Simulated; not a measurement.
# Li(100) / 5.5 Å vacuum / Pb(100) under bias

Wanted: I(V), the biased transmission and the potential profile of Li(100) / 5.5 Å vacuum / Pb(100).

Method: plane-wave DFT, LDA, PAW files; density and current solved under bias between two reservoirs (Landauer), atoms on ideal sites; PAW set soft_1.

**1. Starting point**

The cell holds 24 atoms: 14 Li and 10 Pb. Cell: a = 3.510 Å, b = 3.510 Å, c = 64.476 Å, α = 90.0°, β = 90.0°, γ = 90.0°. It derives from Li and Pb. Regions: left lead, 14 atoms (14 Li); right lead, 10 atoms (10 Pb). Vacuum lies along c.

**2. Current against voltage**

The density is solved on a 6×6 mesh with one point along the slab's normal, since vacuum closes the cell; the transmission takes a finer 12×12 mesh, because tunnelling weighs small parts of the zone. The current is taken at 300 K, and the energy step of 0.036 eV resolves that Fermi function; the density is filled with the wider smearing of 0.1 eV, which the coarser mesh needs. The outer part of each lead acts as a reservoir. Both signs of the bias are run because the two electrodes differ.

Input file input.yaml:

```yaml
crystal:
  lattice:
    - [3.51, 0.0, 0.0]
    - [0.0, 3.51, 0.0]
    - [0.0, 0.0, 64.4762591322]
  atoms:
    - { symbol: Li, position: [0.0, 0.0, 0.1085670927] }
    - { symbol: Li, position: [0.5, 0.5, 0.1357864138] }
    - { symbol: Li, position: [0.0, 0.0, 0.1630057348] }
    - { symbol: Li, position: [0.5, 0.5, 0.1902250559] }
    - { symbol: Li, position: [0.0, 0.0, 0.217444377] }
    - { symbol: Li, position: [0.5, 0.5, 0.2446636981] }
    - { symbol: Li, position: [0.0, 0.0, 0.2718830192] }
    - { symbol: Li, position: [0.5, 0.5, 0.2991023403] }
    - { symbol: Li, position: [0.0, 0.0, 0.3263216614] }
    - { symbol: Li, position: [0.5, 0.5, 0.3535409825] }
    - { symbol: Li, position: [0.0, 0.0, 0.3807603036] }
    - { symbol: Li, position: [0.5, 0.5, 0.4079796247] }
    - { symbol: Li, position: [0.0, 0.0, 0.4351989457] }
    - { symbol: Li, position: [0.5, 0.5, 0.4624182668] }
    - { symbol: Pb, position: [0.5, 0.5, 0.5477209825] }
    - { symbol: Pb, position: [0.0, 0.0, 0.5859111964] }
    - { symbol: Pb, position: [0.5, 0.5, 0.6241014102] }
    - { symbol: Pb, position: [0.0, 0.0, 0.6622916241] }
    - { symbol: Pb, position: [0.5, 0.5, 0.700481838] }
    - { symbol: Pb, position: [0.0, 0.0, 0.7386720519] }
    - { symbol: Pb, position: [0.5, 0.5, 0.7768622657] }
    - { symbol: Pb, position: [0.0, 0.0, 0.8150524796] }
    - { symbol: Pb, position: [0.5, 0.5, 0.8532426935] }
    - { symbol: Pb, position: [0.0, 0.0, 0.8914329073] }
kpoints:
  mp_grid: { grid: [6, 6, 1] }
hamiltonian:
  xc: lda
  pseudopotentials: { kind: paw, paw: { folder: soft_1 }, xc_functional: pbe }
scf:
  occupations: { method: fermi_dirac, width: 0.1 }
  max_iter: 80
output:
  current_voltage:
    leads: [[6, 8], [18, 20]]
    bias: [0.3, -0.3, 0.6, -0.6]
    kmesh: [12, 12]
    de: 0.036
    electrode_ends: [13, 14]
  write_potential: true
  write_density: true
  volumetric_format: npy
  elf: true
```

Launch:

```
$ dft run input.yaml --threads 4 --pin off --max-ram 15360MiB --backend cpu --events-out ev --progress --plain --runs-dir out
```

Numbers of over 12 decimals in the logs are rounded to 6 here.

What it wrote:

```text
Engine: dft, aarch64-unknown-linux-gnu
Pseudopotentials: kind: paw
Pseudopotential: Li, paw, valence charge 3, recommended cutoff 420 eV (normal), soft_1/Li.paw
Pseudopotential: Pb, paw, valence charge 14, recommended cutoff 420 eV (normal), soft_1/Pb.paw
Functional definition: SPW92
  exchange = slater_x
  correlation = pw_c
Crystal: 24 atoms, lattice volume = 794.354 Å³
Basis set: ecut = 420 eV, 15467 PW (Γ)
Bands: 115, of which v1, the nominal top of the filled ones, is band 91 counted from 1 (90 counted from 0)
Symmetry: 8 space group operations
Space group: P4mm (ITA 99), of the structure as read, at distance tolerance 9.3e-5 Å
k-points: 10 of 36
Non-local potential: Li, projectors of the file, l = 0: 3, l = 1: 2, l = 2: 1
Non-local potential: Pb, projectors of the file, l = 0: 2, l = 1: 2, l = 2: 2, l = 3: 1
PAW form: soft (Blöchl's): semilocal exchange-correlation on the pseudo side does not see the compensation charge
PAW frozen core: Pb, regenerated for the run's functional, and the local potential with it (the file was generated under x = pbe(κ = 0.804, μ = 0.219515), c = pbe(β = 0.066725))
PAW one-centre angular grid: Li, 110 points (default); XC on 64 Gauss nodes
PAW one-centre angular grid: Pb, 590 points (default); XC on 64 Gauss nodes
Initial wavefunctions: pseudopotential atomic-orbital guess
Functional: x = slater, c = lda
SCF iter   1: F=—  HF=-118866.527762 eV  |F-HF|=—  |Δ(HF+E_count)|=         —  Δρ=1.47e-2  dr2=8.68e2  ethr=3.10e-3  ⟨swp⟩=11.7  Hψ=5942  notcnv=0  defer=9
preconditioner: auto → LDOS  [metal: Δε(μ)=0.006 eV  Ē_g=13.891 eV  σ=0.100 eV  W_gap=0.01  n_scr=134 (ndim 8)  ℏωp=16.3 eV  f_vac=0.189  D(μ)=10.36/eV (n_scr^D=30)  β→1.0]
SCF iter   2: F=—  HF=-118862.871371 eV  |F-HF|=—  |Δ(HF+E_count)|=    3.66e0  Δρ=6.97e-3  dr2=3.60e1  ethr=3.10e-3  ⟨swp⟩=4.7  Hψ=2606  notcnv=0  defer=33
SCF iter   3: F=—  HF=-118862.581681 eV  |F-HF|=—  |Δ(HF+E_count)|=   2.90e-1  Δρ=1.94e-3  dr2=1.35e0  ethr=3.10e-3  ⟨swp⟩=2.8  Hψ=1495  notcnv=0  defer=22
SCF iter   4: F=—  HF=-118862.564839 eV  |F-HF|=—  |Δ(HF+E_count)|=   1.68e-2  Δρ=6.44e-4  dr2=1.55e-2  ethr=7.41e-4  ⟨swp⟩=1.2  Hψ=1151  notcnv=0  defer=24
SCF iter   5: F=—  HF=-118862.563150 eV  |F-HF|=—  |Δ(HF+E_count)|=   1.69e-3  Δρ=1.69e-4  dr2=8.86e-3  ethr=8.51e-6  ⟨swp⟩=2.2  Hψ=1813  notcnv=0  defer=24
SCF iter   6: F=—  HF=-118862.563110 eV  |F-HF|=—  |Δ(HF+E_count)|=   3.98e-5  Δρ=4.71e-5  dr2=2.57e-4  ethr=4.87e-6  ⟨swp⟩=1.0  Hψ=1126  notcnv=0  defer=24
SCF iter   7: F=—  HF=-118862.563101 eV  |F-HF|=—  |Δ(HF+E_count)|=   9.12e-6  Δρ=1.34e-5  dr2=6.96e-6  ethr=1.41e-7  ⟨swp⟩=1.2  Hψ=1128  notcnv=0  defer=24
SCF iter   8: F=—  HF=-118862.563373 eV  |F-HF|=—  |Δ(HF+E_count)|=   2.72e-4  Δρ=4.33e-6  dr2=5.55e-7  ethr=3.82e-9  ⟨swp⟩=2.3  Hψ=1484  notcnv=0  defer=24
SCF iter   9: F=-118862.563373 eV  HF=-118862.563373 eV  |F-HF|=5.68e-8  |Δ(HF+E_count)|=   1.49e-8  Δρ=2.09e-6  dr2=7.82e-8  ethr=5.49e-11  ⟨swp⟩=12.7  Hψ=4820  notcnv=0
SCF 1 converged in 9 iterations: F = -118862.563373 eV  dr2 = 7.82e-8
  greatest PAW one-centre occupation: 1.000 electrons in one spin orbital (limit 2), on the Li atom at site 12 (counted from 0), in its partial waves of l = 0
bias +0 V, iteration  1: dr2 3.38e-2 eV, mean Fermi level 3.6106 eV
bias +0 V, iteration  2: dr2 9.43e-4 eV, mean Fermi level 3.6138 eV
bias +0 V, iteration  3: dr2 7.12e-4 eV, mean Fermi level 3.6136 eV
bias +0 V, iteration  4: dr2 3.55e-5 eV, mean Fermi level 3.6138 eV
bias +0 V, iteration  5: dr2 1.09e-6 eV, mean Fermi level 3.6139 eV
bias +0 V, iteration  6: dr2 1.14e-7 eV, mean Fermi level 3.6140 eV
bias +0 V, iteration  7: dr2 1.25e-8 eV, mean Fermi level 3.6140 eV
bias +0.3 V, iteration  1: dr2 5.65e1 eV, mean Fermi level 3.6119 eV
bias +0.3 V, iteration  2: dr2 3.47e0 eV, mean Fermi level 3.6125 eV
bias +0.3 V, iteration  3: dr2 1.02e-3 eV, mean Fermi level 3.6130 eV
bias +0.3 V, iteration  4: dr2 7.98e-5 eV, mean Fermi level 3.6129 eV
bias +0.3 V, iteration  5: dr2 2.33e-6 eV, mean Fermi level 3.6129 eV
bias +0.3 V, iteration  6: dr2 1.01e-6 eV, mean Fermi level 3.6130 eV
bias +0.3 V, iteration  7: dr2 1.54e-7 eV, mean Fermi level 3.6130 eV
bias +0.3 V, iteration  8: dr2 4.47e-9 eV, mean Fermi level 3.6130 eV
bias -0.3 V, iteration  1: dr2 3.68e-4 eV, mean Fermi level 3.6147 eV
bias -0.3 V, iteration  2: dr2 1.95e-5 eV, mean Fermi level 3.6154 eV
bias -0.3 V, iteration  3: dr2 1.38e-6 eV, mean Fermi level 3.6154 eV
bias -0.3 V, iteration  4: dr2 1.52e-7 eV, mean Fermi level 3.6155 eV
bias -0.3 V, iteration  5: dr2 7.01e-9 eV, mean Fermi level 3.6154 eV
bias +0.6 V, iteration  1: dr2 1.31e-3 eV, mean Fermi level 3.6106 eV
bias +0.6 V, iteration  2: dr2 6.42e-5 eV, mean Fermi level 3.6108 eV
bias +0.6 V, iteration  3: dr2 3.85e-6 eV, mean Fermi level 3.6109 eV
bias +0.6 V, iteration  4: dr2 4.53e-7 eV, mean Fermi level 3.6109 eV
bias +0.6 V, iteration  5: dr2 3.37e-8 eV, mean Fermi level 3.6109 eV
bias -0.6 V, iteration  1: dr2 2.70e-3 eV, mean Fermi level 3.6162 eV
bias -0.6 V, iteration  2: dr2 2.11e-4 eV, mean Fermi level 3.6167 eV
bias -0.6 V, iteration  3: dr2 7.52e-6 eV, mean Fermi level 3.6167 eV
bias -0.6 V, iteration  4: dr2 2.42e-6 eV, mean Fermi level 3.6166 eV
bias -0.6 V, iteration  5: dr2 4.54e-7 eV, mean Fermi level 3.6166 eV
bias -0.6 V, iteration  6: dr2 6.35e-9 eV, mean Fermi level 3.6165 eV
transmission: 94 of 924 steps passed
transmission: 185 of 924 steps passed
[...]
transmission: 924 of 924 steps passed
WARN: The output density's exchange-correlation potential varies sharply where the density is thin. Do not read a vacuum level from v_tot or v_xc, or from such a field of the output density. On a cell that repeats whose density bears no net charge and no dipole along the vacuum's axis use v_es (v_loc + v_h of the components); under efield.dipole_correction with no amplitude use v_es + v_field, which holds any externa [...]
SCF converged after 9 iterations
Free energy (F): -118862.563373 eV
Harris-Foulkes:  -118862.563373 eV  (|F-HF|=5.68e-8)
Internal energy: -118862.097589 eV  (E = F + TS)
E sigma→0 (E₀):  -118862.330481 eV
Entropy (-TS):   -0.465784 eV (-19.408 meV/atom)
Fermi energy:    3.610629 eV
--- Per-component energies (eV) ---
  E_band       = -2542.294187
  E_kinetic    = 3149.840325
  E_local      = -353269.949865  (includes V_loc(G=0)·N_el)
  E_nonlocal   = 2817.423012
  E_hartree    = 174616.051920
  E_xc         = -2154.280360
  E_vxc        = -1532.470608  (∫ρ·V_xc dr)
  E_paw        = -101191.538157  (= ΣΔE_a)
  E_vpaw       = -2939.277760  (= ΣTr[D̂ρ^β])
  E_aug_tail   = 0.003516  (compensation charges beyond the density's cutoff)
  E_ewald      = 157171.128260
  E_core_change = -0.776241  (= ΣΔE_core)
  E_smearing   = -0.465784  (= −TS)
  E_closure    = -0.000000  (closes the sum)
  Σ components = -118862.563373   (vs F -118862.563373, Δ=0.00e0)
--- Band table (eV; the first three rows and the last of 10) ---
  k-point 0: bands = [... 87 lower, 3.9798, 4.3682, 4.7110, 5.3228, 5.5694, 5.5694, 5.6423, 5.7629, ... 20 higher]
  k-point 1: bands = [... 87 lower, 3.5805, 3.5973, 3.7329, 4.1118, 4.2238, 4.4534, 4.8370, 4.9927, ... 20 higher]
  k-point 2: bands = [... 87 lower, 2.6206, 2.9414, 3.1025, 3.2292, 3.6150, 3.8508, 4.0956, 4.2847, ... 20 higher]
  k-point 9: bands = [... 87 lower, 3.3561, 3.9022, 3.9026, 3.9370, 3.9370, 4.0872, 4.0872, 4.1162, ... 20 higher]
--- Current–voltage curve ---
  leads      : [6, 8] from 7.00 to 29.81 and [18, 20] from 35.31 to 57.48 Å, reservoirs outside 21.52 and 43.37
  electrodes : end at 29.81 and 35.31 Å
  density    : 160 bands, filled at a thermal energy of 1.000e-1 eV; current at 300 K
  bias (V)   current (A)   every other point   every other energy   edges, levels   drop (V)   electrons moved   misfit (meV)   iterations
        +0      0.0000e0            0.0000e0             0.0000e0        0.0000e0     +0.000            0.00e0           45.9   7
      +0.3     2.1051e-6           1.9579e-6            2.1084e-6       1.0667e-9     +0.287           7.16e-3           44.4   8
      -0.3    -2.2771e-6          -2.0766e-6           -2.2777e-6       1.6369e-9     -0.288          -7.11e-3           46.5   5
      +0.6     4.1192e-6           3.7968e-6            4.1206e-6       1.0482e-9     +0.575           1.44e-2           42.9   5
      -0.6    -4.8696e-6          -4.4677e-6           -4.8710e-6       1.7620e-9     -0.575          -1.41e-2           47.6   6
  At 0 V the conductance is 7.2887e-6 S, 5.9161e13 S/m².
```

Run time: 13 min. Hardware: 4 threads of Arm Neoverse V1, shared host; peak memory 3.2 GiB.

In the SCF lines HF is the Harris–Foulkes energy and dr2 the Hartree energy of the density residual, in eV; the loop may stop once dr2 is under the threshold and the program's other checks hold. Hψ counts applications of the Hamiltonian.

This step gave:

```
free energy                               : -118862.5634 eV
energy at zero smearing                   : -118862.3305 eV
Fermi energy                              : 3.611 eV
conductance at 0 V                        : 5.92e13 S/m²
conductance at 0 V per cell               : 0.09407 G₀
current at 0.3 V                          : 2.11e-6 A
voltage drop at 0.3 V                     : 0.2871 V
current at -0.3 V                         : -2.28e-6 A
voltage drop at -0.3 V                    : -0.2882 V
current at 0.6 V                          : 4.12e-6 A
voltage drop at 0.6 V                     : 0.5750 V
current at -0.6 V                         : -4.87e-6 A
voltage drop at -0.6 V                    : -0.5747 V
cell area                                 : 12.32 Å²
I/V at the lowest positive bias, per cell : 0.09056 G₀
```

Cell area 12.320 Å². Current through one cell, I against bias:

```tsv
bias (V)	current through one cell, I (μA)
-0.600	-4.87
-0.300	-2.28
0.000	0
0.300	2.11
0.600	4.12
```

Curves for up to five of the biases; the window between the two Fermi levels is ±V/2. The transmission per spin, zone mean by energy, zero at the mean Fermi level; read off at these points:

```tsv
energy (eV)	0 V	0.3 V	-0.3 V	0.6 V	-0.6 V
-0.576	-	-	-	0.0490	0.0603
-0.504	-	-	-	0.0516	0.0630
-0.396	-	0.0626	0.0695	0.0566	0.0711
-0.324	-	0.0664	0.0741	0.0622	0.0760
-0.252	0.0744	0.0683	0.0794	0.0694	0.0828
-0.180	0.0778	0.0748	0.0833	0.0734	0.0887
-0.072	0.0873	0.0845	0.0863	0.0803	0.0944
0.000	0.0941	0.0876	0.0919	0.0926	0.103
0.072	0.0970	0.0971	0.103	0.0922	0.109
0.180	0.112	0.108	0.119	0.107	0.124
0.252	0.121	0.118	0.126	0.114	0.134
0.324	-	0.127	0.143	0.121	0.130
0.396	-	0.138	0.148	0.127	0.137
0.504	-	-	-	0.135	0.158
0.576	-	-	-	0.152	0.157
```

Open channels of the leads at 0 V, zone mean against energy, zero at the Fermi level:

```tsv
energy (eV)	channels left	channels right
-0.288	1.03	1.49
-0.252	1.03	1.49
-0.216	1.03	1.49
-0.180	1.12	1.52
-0.144	1.17	1.49
-0.108	1.17	1.72
-0.072	1.17	1.63
-0.036	1.17	1.58
0.000	1.17	1.58
0.036	1.23	1.58
0.072	1.17	1.58
0.108	1.23	1.52
0.144	1.28	1.52
0.180	1.28	1.52
0.216	1.23	1.53
0.252	1.34	1.56
0.288	1.33	1.56
```

Table of Hartree potential energy less that at 0 V, planar mean by z:

```tsv
z (Å)	0.3 V (eV)	-0.3 V (eV)	0.6 V (eV)	-0.6 V (eV)
0.0	-0.00282	-0.00286	7.8e-4	-0.0069
2.5	0.0716	-0.0733	0.147	-0.148
5.0	0.139	-0.139	0.279	-0.277
7.5	0.149	-0.149	0.297	-0.299
10.0	0.149	-0.150	0.297	-0.300
12.5	0.149	-0.147	0.296	-0.294
15.0	0.146	-0.148	0.292	-0.296
17.5	0.144	-0.143	0.287	-0.286
20.0	0.142	-0.138	0.283	-0.276
22.5	0.142	-0.142	0.284	-0.283
25.0	0.143	-0.142	0.285	-0.284
27.5	0.143	-0.143	0.286	-0.284
30.0	0.155	-0.155	0.310	-0.309
32.5	-0.0104	0.0157	-0.0190	0.0368
35.0	-0.149	0.150	-0.301	0.299
37.5	-0.141	0.140	-0.284	0.280
40.0	-0.146	0.147	-0.294	0.293
42.5	-0.146	0.148	-0.293	0.294
45.0	-0.143	0.148	-0.287	0.294
47.5	-0.147	0.148	-0.296	0.295
50.0	-0.150	0.150	-0.301	0.300
52.5	-0.149	0.150	-0.301	0.300
55.0	-0.149	0.151	-0.301	0.301
57.5	-0.151	0.152	-0.302	0.304
60.0	-0.130	0.123	-0.255	0.246
62.5	-0.0615	0.0535	-0.115	0.107
```

Electrostatic potential energy in the ca plane at fractional y = 0.000, with atoms of Li and Pb within 0.2 Å of it. With pseudopotentials it is smooth inside the atoms' cores, unlike the true potential.

Values in eV, 5 rows by 16 columns, each cell a mean:
```
-11   5   4 -16   0   6   7   7   7   7   7   6 -17 -34  -6   6
  4   6   6   4   5   6   6   7   7   7   6   6   1  -6   4   6
  6   6   6   6   6   6   6   7   7   7   5   6   5   4   6   5
  2   6   5   1   5   6   7   7   7   7   6   6  -3 -16   2   6
-17   5   3 -24  -1   7   7   7   7   7   7   6 -20 -35  -8   6
```
Columns run along c (16.0 Å, from fractional 0.38 to 0.63 of the cell; values clipped at the 3rd and 97th percentile), rows up along a (3.5 Å). Atoms in or near the plane, at fractional coordinates: Li at (0.44, 0.00), Pb at (0.59, 0.00).

ELF in the ca plane at fractional y = 0.000, with atoms of Li and Pb within 0.2 Å of it. It is the smooth field of the valence electrons, not physical close to the nuclei.

Values in units of 1e-1, 5 rows by 16 columns, each cell a mean:
```
2.8 5.1 3.2 3.9 2.2 6.7 4.7 0.8 0.2 0.7 1.2 1.9 3.6 2.2 3.6 1.2
3.5 6.4 5.6 3.0 5.8 7.4 5.0 0.7 0.3 1.2 1.9 2.2 3.0 3.6 2.5 1.7
6.2 6.6 6.3 6.0 7.3 7.6 5.0 0.7 0.4 1.4 2.2 2.3 2.3 2.2 1.8 2.0
2.1 6.1 5.0 1.6 4.6 7.2 4.9 0.7 0.3 1.0 1.7 2.0 3.3 3.9 2.8 1.6
4.2 4.7 2.9 6.1 2.0 6.5 4.7 0.8 0.2 0.6 1.0 1.9 3.4 1.3 3.7 1.1
```
Columns run along c (16.0 Å, from fractional 0.38 to 0.63 of the cell), rows up along a (3.5 Å). Atoms in or near the plane, at fractional coordinates: Li at (0.44, 0.00), Pb at (0.59, 0.00).

Valence density in the ca plane at fractional y = 0.000, with atoms of Li and Pb within 0.2 Å of it. It is the smooth field of the valence electrons, not physical close to the nuclei.

Ten steps, logarithmic in the rise over the least value, from '0' (0.0 e/Å³) to '9' (7.4 e/Å³), each cell a mean:
```
85111111488310000000000000000011236899742110
21111111122110000000000000000111124677532111
11111111111111000000000000001111122344321111
11111111111111000000000000011111111222211111
11111111111111000000000000011121111122111112
11111111111111000000000000011111112233211111
11111111111111000000000000001111123565421111
63111111255110000000000000000011135788642111
97111111699410000000000000000001236999752110
```
Columns run along c (16.0 Å, from fractional 0.38 to 0.63 of the cell), rows up along a (3.5 Å). Atoms in or near the plane, at fractional coordinates: Li at (0.44, 0.00), Pb at (0.59, 0.00).

The biased cycles converged, and the potential of a lead differs from one period to the next by at most 48 meV, within some hundredths of an eV as wanted.

By hand: at 0.6 V the transmission averages 0.0893 per spin between −V/2 and V/2, so I ≈ G0 T V = 7.748×10⁻⁵ S × 0.0893 × 0.6 V = 4.2e-6 A, against 4.1e-6 A from the program's sum.

**3. Differences of the sweep**

This step: plane-wave DFT, LDA, PAW files; density and current solved under bias between two reservoirs (Landauer), differences of the sweep; PAW set soft_1.

The dI/dV by differences by bias:

```tsv
bias (V)	dI/dV by differences (G0 a cell)
-0.450	0.112
-0.150	0.0980
0.150	0.0906
0.450	0.0867
```

Rectification, by row:

```tsv
|V| (V)	I(+V) / |I(-V)|
0.3	0.9244
0.6	0.8459
```

**4. Summary of results**

* conductance at 0 V: 5.9e13 S/m²
* current density at -0.6 V: -3.95e13 A/m²
* current density at -0.3 V: -1.85e13 A/m²
* current density at 0.3 V: 1.71e13 A/m²
* current density at 0.6 V: 3.34e13 A/m²
* voltage drop at 0.6 V: 0.575 V

What this shows: The junction passes 3.3e13 A/m² at 0.6 V and has a conductance of 5.9e13 S/m² at 0 V. With 0.094 G0 per surface cell the junction lies between tunnelling and contact. 95.8 % of the bias falls between the cuts in the two leads at 0.6 V, the rest at the reservoirs. From 0.3 to 0.6 V in size, I/V changes by a factor of 0.98 on the positive branch (near linear) and 1.1 on the negative one (near linear). At ±0.6 V the current is 1.2 times larger when the upper lead has the higher Fermi level, and the half mesh gives the same sense (1.2). On every other k-point the current differs by up to 8.8 % (at -0.3 V), a sign, though no proof, that the mesh serves. Spin-orbit coupling is left out, which matters for Pb.

[Logs are printed without paths, hosts, clocks, repeated set-up lines and the standing remarks that a program may print on its own settings, such as how far it seeks lower states.]

[Hosts, paths, dates, database ids (printed as entryN), source tags and the programs' standing remarks are cut or masked in the printed files.]
